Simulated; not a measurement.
# Honeycomb AlAs monolayer in a perpendicular field, part 2 of 2

What dipole does a perpendicular field induce in the honeycomb AlAs monolayer, and does the gap follow? A positive field points along +c.

Plane-wave DFT, PBE-D3(BJ), built-in PAW.

So far. Step 2 (Relaxing the slab): The lattice constant a goes from 4.070 to 4.039 Å.

## 3. Single point, field 0

A sawtooth potential applies the field, turning back in the middle of the vacuum. With the dipole correction the typed value is the field outside the slab. The induced dipole is small, so the SCF threshold is tight.

The cell differs from the one that the last finished run ended in (c 32.000 → 18.455 Å).

input.yaml

```yaml
crystal:
  lattice:
    - [4.0393851646, 0.0, 0.0]
    - [-2.0196925823, 3.4982101682, 0.0]
    - [0.0, 0.0, 18.4554319212]
  atoms:
    - { symbol: As, position: [0.6666666667, 0.3333333333, 0.4876613042] }
    - { symbol: Al, position: [0.3333333333, 0.6666666667, 0.5123386958] }
kpoints:
  mp_grid: { grid: [12, 12, 1] }
  band_path:
    path: [[0, 0, 0], [0.5, 0, 0], [0.33333333, 0.33333333, 0], [0, 0, 0]]
    npoints: 16
hamiltonian:
  xc: pbe
  dispersion: d3bj
scf:
  occupations: { method: fermi_dirac, width: 0.02585 }
  convergence: { dr2_threshold: 1.0e-10 }
efield:
  axis: 3
  dipole_correction: true
  ramp_position: 0.97
  ramp_width: 0.06
  amplitude: 0
output:
  dos: { projected: true, e_range: [-6, 5] }
  write_potential: true
  write_density: true
  volumetric_format: npy
  elf: true
```

Started as:

```
> dft run input.yaml --threads 2 --pin off --max-ram 3072MiB --backend cpu --events-out ev --progress --plain --runs-dir out
```

Numbers of over 12 decimals in the logs are rounded to 6 here.

The program printed:

```text
[...]
Crystal: 2 atoms, lattice volume = 260.787 Å³
Basis set: ecut = 420 eV, 5125 PW (Γ)
Bands: 13, of which v1, the nominal top of the filled ones, is band 9 counted from 1 (8 counted from 0)
Symmetry: 6 space group operations
[...]
k-points: 19 of 144 (time reversal used)
[...]
SCF iter   1: F=—  HF=-5393.867492 eV  |F-HF|=—  |Δ(HF+E_count)|=         —  Δρ=1.70e-3  dr2=1.37e-2  ethr=1.77e-3  p=0.061 e·Å  D=4.25e-2 V/Å  ΔV_dip=-0.78 eV  dr2_dipole=8.79e-5  V_vac-E_F(+/−)=3.73/4.51 eV  ⟨swp⟩=7.1  Hψ=1772  notcnv=0
efield: sawtooth ramp at fractional position 0.9700 (set: `efield.ramp_position`, or a place that a band, a saddle search or an elastic batch's reference lends), width 0.0600; the density the first Hamiltonian is built on has a dipole p = 0.061 e·Å; the dipole correction subtracts the counter field D = 4.25e-2 V/Å, which shifts the + side's vacuum level by -0.78 eV against the − side's; the planar-averaged density in the ramp window peaks in size at 1.3e-5 e/Å³
[...]
SCF iter   2: F=—  HF=-5393.869071 eV  |F-HF|=—  |Δ(HF+E_count)|=   1.58e-3  Δρ=7.58e-4  dr2=4.52e-3  ethr=7.64e-5  p=0.053 e·Å  D=3.69e-2 V/Å  ΔV_dip=-0.68 eV  dr2_dipole=7.41e-4  V_vac-E_F(+/−)=3.91/4.59 eV  ⟨swp⟩=3.1  Hψ=597  notcnv=0
[...]
SCF iter   9: F=-5393.869609 eV  HF=-5393.869609 eV  |F-HF|=6.73e-11  |Δ(HF+E_count)|=   1.49e-9  Δρ=5.98e-8  dr2=8.06e-12  ethr=1.00e-12  p=0.064 e·Å  D=4.46e-2 V/Å  ΔV_dip=-0.82 eV  dr2_dipole=3.14e-13  V_vac-E_F(+/−)=3.87/4.70 eV  ⟨swp⟩=2.9  Hψ=854  notcnv=0
SCF 1 converged in 9 iterations: F = -5393.869609 eV  dr2 = 8.06e-12
[...]
NSCF: frozen V_eff on 49 k-points
efield: sawtooth ramp at fractional position 0.9700 (kept from the solve that this one continues, or follows in the run), width 0.0600; the density the first Hamiltonian is built on has a dipole p = 0.064 e·Å; the dipole correction subtracts the counter field D = 4.46e-2 V/Å, which shifts the + side's vacuum level by -0.82 eV against the − side's; the planar-averaged density in the ramp window peaks in size at 9.9e-8 e/Å³
WARN: The output density's exchange-correlation potential varies sharply where the density is thin. Do not read a vacuum level from v_tot or v_xc, or from such a field of the output density. On a cell that repeats whose density bears no net charge and no dipole along the vacuum's axis use v_es (v_loc + v_h of the components); under efield.dipole_correction with no amplitude use v_es + v_field, which holds any externa [...]
SCF converged after 9 iterations
Free energy (F): -5393.869609 eV
[...]
Internal energy: -5393.869609 eV  (E = F + TS)
E sigma→0 (E₀):  -5393.869609 eV
Fermi energy:    -2.288261 eV
Dipole field:    D = 0.044639 V/Å  (p = 0.064334 e·Å, saw-weighted, corrected)
Work function:   Φ+ = 3.8724 eV   Φ− = 4.6963 eV
Levels:          The Fermi level and band energies are counted from a zero that moves with the ramp; work functions are not
[...]
--- Band table (eV; the first three rows and the last of 19) ---
  k-point 0: bands = [... 5 lower, -14.0747, -5.2593, -3.7329, -3.7329, -1.3989, 0.5210, 1.5845, 1.5845]
  k-point 1: bands = [... 5 lower, -14.0188, -5.2356, -4.2651, -3.8332, -0.9540, 0.6406, 1.4888, 1.8298]
  k-point 2: bands = [... 5 lower, -13.8569, -5.5869, -4.7713, -4.0781, -0.4582, 0.6819, 1.7802, 2.1847]
  k-point 18: bands = [... 5 lower, -12.7809, -8.1121, -6.4014, -3.1973, -1.0367, 1.8202, 3.1812, 3.8112]
```

The job ended after 4.9 s (2 threads of Intel Xeon 6975P-C (Granite Rapids), shared host; peak memory 0.49 GiB).

This step gave:

| Item | Value |
| --- | --- |
| gap on the k-mesh | 1.798 eV |
| dipole along the normal | 0.06433 e·Å |
| gap along the path | 1.798 eV |
| smallest direct gap along the path | 2.161 eV |
| step between the vacuum levels | -0.8238 eV |
| ionisation energy, upper face | 4.782 eV |
| electron affinity, upper face | 2.983 eV |
| ionisation energy, lower face | 5.605 eV |
| gap, the smaller of path and mesh | 1.798 eV |

Running mean over a fixed 2.5 Å (it still follows the layers) of the planar mean; the ramp of the sawtooth is left out. Electron's electrostatic potential energy less the Fermi level against z:

z (Å), electron's electrostatic potential energy less the Fermi level (eV) and a bar from the least value:
```
     2.81       4.70 ##############################
     3.10       4.70 ##############################
     3.54       4.70 ##############################
     3.84       4.70 ##############################
     4.13       4.70 ##############################
     4.58       4.70 ##############################
     4.87       4.69 ##############################
     5.17       4.69 ##############################
     5.61       4.68 ##############################
     5.91       4.66 ##############################
     6.35       4.56 #############################
     6.64       4.40 #############################
     6.94       4.02 ###########################
     7.38       2.84 #######################
     7.68       1.77 ###################
     7.97       0.59 ##############
     8.42      -1.29 #######
     8.71      -2.32 ###
     9.01      -2.94 
     9.45      -3.04 
     9.74      -2.53 ##
    10.04      -1.70 #####
    10.48      -0.14 ###########
    10.78       1.04 ################
    11.07       2.15 ####################
    11.52       3.23 ########################
    11.81       3.56 ##########################
    12.11       3.73 ##########################
    12.55       3.83 ###########################
    12.85       3.85 ###########################
    13.29       3.87 ###########################
    13.58       3.87 ###########################
    13.88       3.87 ###########################
    14.32       3.87 ###########################
    14.62       3.87 ###########################
    14.91       3.87 ###########################
    15.35       3.87 ###########################
    15.65       3.87 ###########################
```

The density of states has structure finer than the step of the table below, so its rows give means over 0.2 eV, whole bins alone (the curve runs from -6 to 2.88 eV). Peaks (eV: height): -5.92: 3.37, -5.81: 4.48, -2.39: 3.95, -2.06: 4.16, -1.29: 2.14, 1.31: 4.70, 1.86: 2.92.

Table of density of states by energy, zero at the Fermi level of the run, which the smearing sets inside the gap; means over each step:

```csv
energy (eV),density of states (states/eV a cell)
-5.8,2.38
-5.6,1.13
-5.4,0.825
-5.2,0.618
-5.0,0.531
-4.8,0.480
-4.6,0.394
-4.4,0.356
-4.2,0.338
-4.0,0.696
-3.8,0.783
-3.6,0.826
-3.4,0.908
-3.2,1.07
-3.0,1.23
-2.8,1.08
-2.6,1.61
-2.4,2.93
-2.2,0.583
-2.0,2.57
-1.8,1.68
-1.6,1.70
-1.4,1.59
-1.2,1.54
-1.0,0.845
-0.8,0
-0.6,0
-0.4,0
-0.2,0
0.0,0
0.2,0
0.4,0
0.6,0
0.8,3.9e-4
1.0,0.0465
1.2,1.17
1.4,2.40
1.6,1.68
1.8,2.25
2.0,2.58
2.2,1.42
2.4,0.698
2.6,0.784
```

Projected DOS per atom over height of the atomic layer and energy from the Fermi level. Layers: As Al from below.

Ten even steps from '0' (0.00 states/eV) to '9' (1.63 states/eV), each cell a mean:
```
13
13
48
39
01
00
00
00
00
20
81
72
73
84
42
32
31
10
10
11
22
65
```
Columns: height of the atomic layer (Å) from 9 to 9.46; rows upwards: energy from the Fermi level (eV) from -5.96 to 2.86.

The electronic bands at the labelled points (eV, zero at the Fermi level of the run, which the smearing sets inside the gap):

```csv
point,band 7,band 8,band 9,band 10,band 11,band 12,band 13
Γ,-2.97,-1.44,-1.44,0.89,2.81,3.87,3.87
halfway,-4.27,-2.26,-2.07,1.84,2.77,4.29,4.79
M,-6.01,-2.54,-1.28,1.13,1.64,5.40,5.99
halfway,-5.91,-3.43,-1.11,1.28,3.03,4.94,5.93
K,-5.82,-4.11,-0.91,1.25,4.11,5.47,6.10
halfway,-4.57,-2.62,-2.07,2.29,3.57,3.68,4.53
Γ,-2.97,-1.44,-1.44,0.89,2.81,3.87,3.87
```

The electronic bands as a text plot (rows in eV, shown from -6.0 to 3.9 only):

```
    3.7 |++++++                                  ++++++++++++++++
    3.3 |                           +                  +++++
    2.8 |+++++++++++              ++                        +++++
    2.4 |           ++++                            +++
    2.0 |       ++++    ++     +++              ++++   +++
    1.6 |   ++++    +++++ +++++              +++          +++
    1.2 |  +             ++++++++++++++++++++                +++
    0.8 |++                                                     +
    0.4 |
    0.0 |
   -0.5 |
   -0.9 |                            ********
   -1.3 |**               ***********        ***               **
   -1.7 | *******     ****                      ****      ******
   -2.1 |   *    *****                              ******  *
   -2.5 |    ******   **********                    ********
   -2.9 |******                 **               ***      *******
   -3.3 |      **                 **            *        *
   -3.7 |        **                 ***      ***       **
   -4.2 |          *                   ******         *
   -4.6 |           *                               **
   -5.0 |            *                           ***
   -5.4 |             ***                      **
   -5.8 |                **********************
         Γ                   M           K                      Γ
```

Electrostatic potential energy in the ca plane at fractional y = 0.333, with atoms of As within 0.2 Å of it. With pseudopotentials it is smooth inside the atoms' cores, unlike the true potential.

Ten even steps from '0' (-11 eV) to '9' (2 eV), each cell a mean:
```
99999999999999999997312579999999999999999999
99999999999999999983021169999999999999999999
99999999999999999971497059999999999999999999
99999999999999999971285059999999999999999999
99999999999999999985000379999999999999999999
99999999999999999998644678999999999999999999
99999999999999999998765568899999999999999999
99999999999999999998754568899999999999999999
99999999999999999998765678999999999999999999
```
Columns run along c (18.5 Å; values clipped at the 3rd and 97th percentile), rows up along a (4.0 Å). Atoms in or near the plane, at fractional coordinates: As at (0.49, 0.67).

ELF in the ca plane at fractional y = 0.333, with atoms of As within 0.2 Å of it. It is the smooth field of the valence electrons, not physical close to the nuclei.

Values, 5 rows by 16 columns, each cell a mean:
```
0.00 0.00 0.00 0.00 0.00 0.11 0.56 0.68 0.68 0.46 0.08 0.00 0.00 0.00 0.00 0.00
0.00 0.00 0.00 0.00 0.01 0.22 0.73 0.46 0.47 0.50 0.13 0.01 0.00 0.00 0.00 0.00
0.00 0.00 0.00 0.00 0.00 0.12 0.59 0.66 0.66 0.47 0.09 0.00 0.00 0.00 0.00 0.00
0.00 0.00 0.00 0.00 0.00 0.01 0.15 0.45 0.56 0.29 0.03 0.00 0.00 0.00 0.00 0.00
0.00 0.00 0.00 0.00 0.00 0.01 0.12 0.41 0.53 0.28 0.03 0.00 0.00 0.00 0.00 0.00
```
Columns run along c (18.5 Å), rows up along a (4.0 Å). Atoms in or near the plane, at fractional coordinates: As at (0.49, 0.67).

Valence density in the ca plane at fractional y = 0.333, with atoms of As within 0.2 Å of it. It is the smooth field of the valence electrons, not physical close to the nuclei.

Values in units of 1e0 e/Å³, 5 rows by 16 columns, each cell a mean:
```
0.0 0.0 0.0 0.0 0.0 0.0 0.1 1.0 0.6 0.0 0.0 0.0 0.0 0.0 0.0 0.0
0.0 0.0 0.0 0.0 0.0 0.0 0.1 9.6 4.8 0.1 0.0 0.0 0.0 0.0 0.0 0.0
0.0 0.0 0.0 0.0 0.0 0.0 0.1 1.4 0.9 0.1 0.0 0.0 0.0 0.0 0.0 0.0
0.0 0.0 0.0 0.0 0.0 0.0 0.0 0.1 0.2 0.0 0.0 0.0 0.0 0.0 0.0 0.0
0.0 0.0 0.0 0.0 0.0 0.0 0.0 0.1 0.2 0.0 0.0 0.0 0.0 0.0 0.0 0.0
```
Columns run along c (18.5 Å), rows up along a (4.0 Å). Atoms in or near the plane, at fractional coordinates: As at (0.49, 0.67).

The gap is 1.80 eV, with the valence edge 4.78 eV and the conduction edge 2.98 eV under the upper vacuum level.

## 4. Single point, field 0.1 V/Å

Edit input.yaml of step 3 so:

```diff
@@ -24,5 +24,4 @@
   ramp_width: 0.06
-  amplitude: 0
+  amplitude: 0.1
 output:
-  dos: { projected: true, e_range: [-6, 5] }
   write_potential: true
@@ -30,2 +29 @@
   volumetric_format: npy
-  elf: true
```

The program printed:

```text
[...]
Crystal: 2 atoms, lattice volume = 260.787 Å³
Basis set: ecut = 420 eV, 5125 PW (Γ)
Bands: 13, of which v1, the nominal top of the filled ones, is band 9 counted from 1 (8 counted from 0)
Symmetry: 6 space group operations
[...]
k-points: 19 of 144 (time reversal used)
[...]
--- Band table (eV; the first three rows and the last of 19) ---
  k-point 0: bands = [... 5 lower, -14.0705, -5.2513, -3.7290, -3.7290, -1.3967, 0.6017, 1.5886, 1.5886]
  k-point 1: bands = [... 5 lower, -14.0145, -5.2270, -4.2627, -3.8294, -0.9480, 0.7173, 1.4955, 1.8341]
  k-point 2: bands = [... 5 lower, -13.8526, -5.5798, -4.7683, -4.0743, -0.4461, 0.7298, 1.8258, 2.1269]
  k-point 18: bands = [... 5 lower, -12.7762, -8.1086, -6.3980, -3.1950, -1.0202, 1.8409, 3.1744, 3.7985]
[key lines of the parts left out:]
SCF converged after 10 iterations
Free energy (F): -5393.877328 eV
Fermi energy:    -2.286029 eV
Dipole field:    D = 0.062466 V/Å  (p = 0.090027 e·Å, saw-weighted, corrected)
```

Elapsed: 3.9 s, on 2 threads; peak memory 0.45 GiB.

The dipole is 0.0900 e·Å, 0.0257 e·Å from its value without field, and the gap 1.798 eV.

## 5. Single point, field -0.1 V/Å

Edit input.yaml of step 4 so:

```diff
@@ -24,3 +24,3 @@
   ramp_width: 0.06
-  amplitude: 0.1
+  amplitude: -0.1
 output:
```

The program printed:

```text
[...]
Crystal: 2 atoms, lattice volume = 260.787 Å³
Basis set: ecut = 420 eV, 5125 PW (Γ)
Bands: 13, of which v1, the nominal top of the filled ones, is band 9 counted from 1 (8 counted from 0)
Symmetry: 6 space group operations
[...]
k-points: 19 of 144 (time reversal used)
[...]
--- Band table (eV; the first three rows and the last of 19) ---
  k-point 0: bands = [... 5 lower, -14.0804, -5.2690, -3.7383, -3.7383, -1.4032, 0.4149, 1.5535, 1.5789]
  k-point 1: bands = [... 5 lower, -14.0245, -5.2458, -4.2689, -3.8386, -0.9630, 0.5393, 1.4711, 1.6492]
  k-point 2: bands = [... 5 lower, -13.8626, -5.5954, -4.7759, -4.0834, -0.4745, 0.6198, 1.6402, 2.0007]
  k-point 18: bands = [... 5 lower, -12.7871, -8.1169, -6.4064, -3.2011, -1.0547, 1.7967, 3.1854, 3.8213]
[key lines of the parts left out:]
SCF converged after 10 iterations
Free energy (F): -5393.864462 eV
Fermi energy:    -2.292349 eV
Dipole field:    D = 0.026780 V/Å  (p = 0.038596 e·Å, saw-weighted, corrected)
```

Wall time 4.2 s (2 threads); peak memory 0.45 GiB; 8.1 s of CPU time.

The dipole is 0.0386 e·Å, -0.0257 e·Å from its value without field, and the gap 1.798 eV.

## 6. Response, atoms held

This step: plane-wave DFT, PBE-D3(BJ), built-in PAW; response to a field along the normal, atoms held.

The dipoles give the slope, and the difference of two potentials shows where the field is screened.

This step gave:

```
equivalent conductor thickness p/(ε₀AE) : 3.293 Å
distance between the outer atoms        : 0.4554 Å
```

Dipole of the cell against applied field:

```csv
applied field (V/Å),dipole of the cell (e·Å)
-0.1000,0.0386
0.0000,0.0643
0.1000,0.0900
```

Local field over the applied field, running mean. From the potentials at -0.1 and 0.1 V/Å; running mean over 2.5 Å. Table of local field over applied field by z:

z (Å), local field over applied field and a bar:
```
     4.13      0.999 ##############################
     4.43      0.998 ##############################
     4.72      0.996 ##############################
     5.02      0.993 ##############################
     5.17      0.990 ##############################
     5.46      0.982 #############################
     5.76      0.967 #############################
     6.05      0.942 ############################
     6.35      0.901 ###########################
     6.64      0.840 #########################
     6.94      0.756 ######################
     7.23      0.655 ###################
     7.38      0.600 #################
     7.68      0.492 #############
     7.97      0.387 ##########
     8.27      0.288 #######
     8.56      0.196 ####
     8.86      0.122 #
     9.15      0.082 
     9.30      0.079 
     9.60      0.105 #
     9.89      0.167 ###
    10.19      0.250 ######
    10.48      0.344 #########
    10.78      0.447 ############
    11.07      0.559 ################
    11.22      0.615 #################
    11.52      0.722 #####################
    11.81      0.812 ########################
    12.11      0.880 ##########################
    12.40      0.926 ############################
    12.70      0.956 #############################
    12.99      0.975 #############################
    13.29      0.986 ##############################
    13.44      0.989 ##############################
    13.73      0.994 ##############################
    14.03      0.997 ##############################
    14.32      0.998 ##############################
```

Electrons, planar mean, per unit field. Table of induced electron density by z:

```csv
z (Å),induced electron density (e/Å³ per V/Å)
4.13,3.9e-6
4.43,7.9e-6
4.72,1.6e-5
5.02,3.1e-5
5.17,4.4e-5
5.46,8.4e-5
5.76,1.6e-4
6.05,2.9e-4
6.35,5.1e-4
6.64,8.7e-4
6.94,0.00144
7.23,0.00225
7.38,0.00271
7.68,0.00355
7.97,0.00377
8.27,0.00268
8.56,8.2e-4
8.86,-5.0e-6
9.15,-6.0e-5
9.30,2.5e-4
9.60,7.1e-4
9.89,-6.9e-4
10.19,-0.0027
10.48,-0.00370
10.78,-0.00360
11.07,-0.00288
11.22,-0.00245
11.52,-0.00165
11.81,-0.00104
12.11,-6.4e-4
12.40,-3.8e-4
12.70,-2.2e-4
12.99,-1.2e-4
13.29,-6.8e-5
13.44,-5.0e-5
13.73,-2.7e-5
14.03,-1.4e-5
14.32,-7.2e-6
```

The smaller of the gaps on the path and on the k-mesh, counted as 0 under 0.03 eV. The gap stays at 1.80 eV for applied field from -0.1 to 0.1 V/Å.

By hand: between -0.1 and 0.1 V/Å the dipole changes by 0.05143 e·Å, a slope of 0.2572 e·Å²/V. A perfect conductor of thickness t has p = ε₀AEt, so t = 180.95 × 0.2572 / 14.131 = 3.29 Å (e/ε₀ = 180.95 V·Å, A in Å²).

The induced dipole is that of a conductor 3.29 Å thick.

## 7. What came out

| Item | Value |
| --- | --- |
| gap without field | 1.80 eV |
| ionisation energy, upper face | 4.78 eV |
| electron affinity, upper face | 2.98 eV |
| step between the vacuum levels | -0.824 eV |
| equivalent conductor thickness, atoms held | 3.29 Å |

What this shows: The induced dipole equals that of a perfect conductor 3.29 Å thick, while the outer atoms lie 0.46 Å apart; an out-of-plane ε follows only once a thickness t is chosen, by 1 − 1/ε = 3.29 Å / t. The two faces differ: the vacuum level above lies 0.82 eV lower than the one below. The gap stays within 0.01 eV of 1.80 eV over the fields run, up to 0.1 V/Å in size. Semilocal functionals give gaps that are too small, and excitons are not included. Spin-orbit coupling is left out.

[Logs are printed without paths, hosts, clocks, repeated set-up lines and the standing remarks that a program may print on its own settings, such as how far it seeks lower states.]

[Hosts, paths, dates, database ids (printed as entryN), source tags and the programs' standing remarks are cut or masked in the printed files.]

[Maps of the electrostatic potential energy from the program leave out the sawtooth potential of an applied field or a dipole correction, so their vacuum need not be flat; planar profiles and work functions include it.]

[The density of states shown here was stored with 400 of the rows of the run's finer table, so its peaks can read low, often by over a quarter, or be missed, and its means over a window can be off by a tenth or more.]
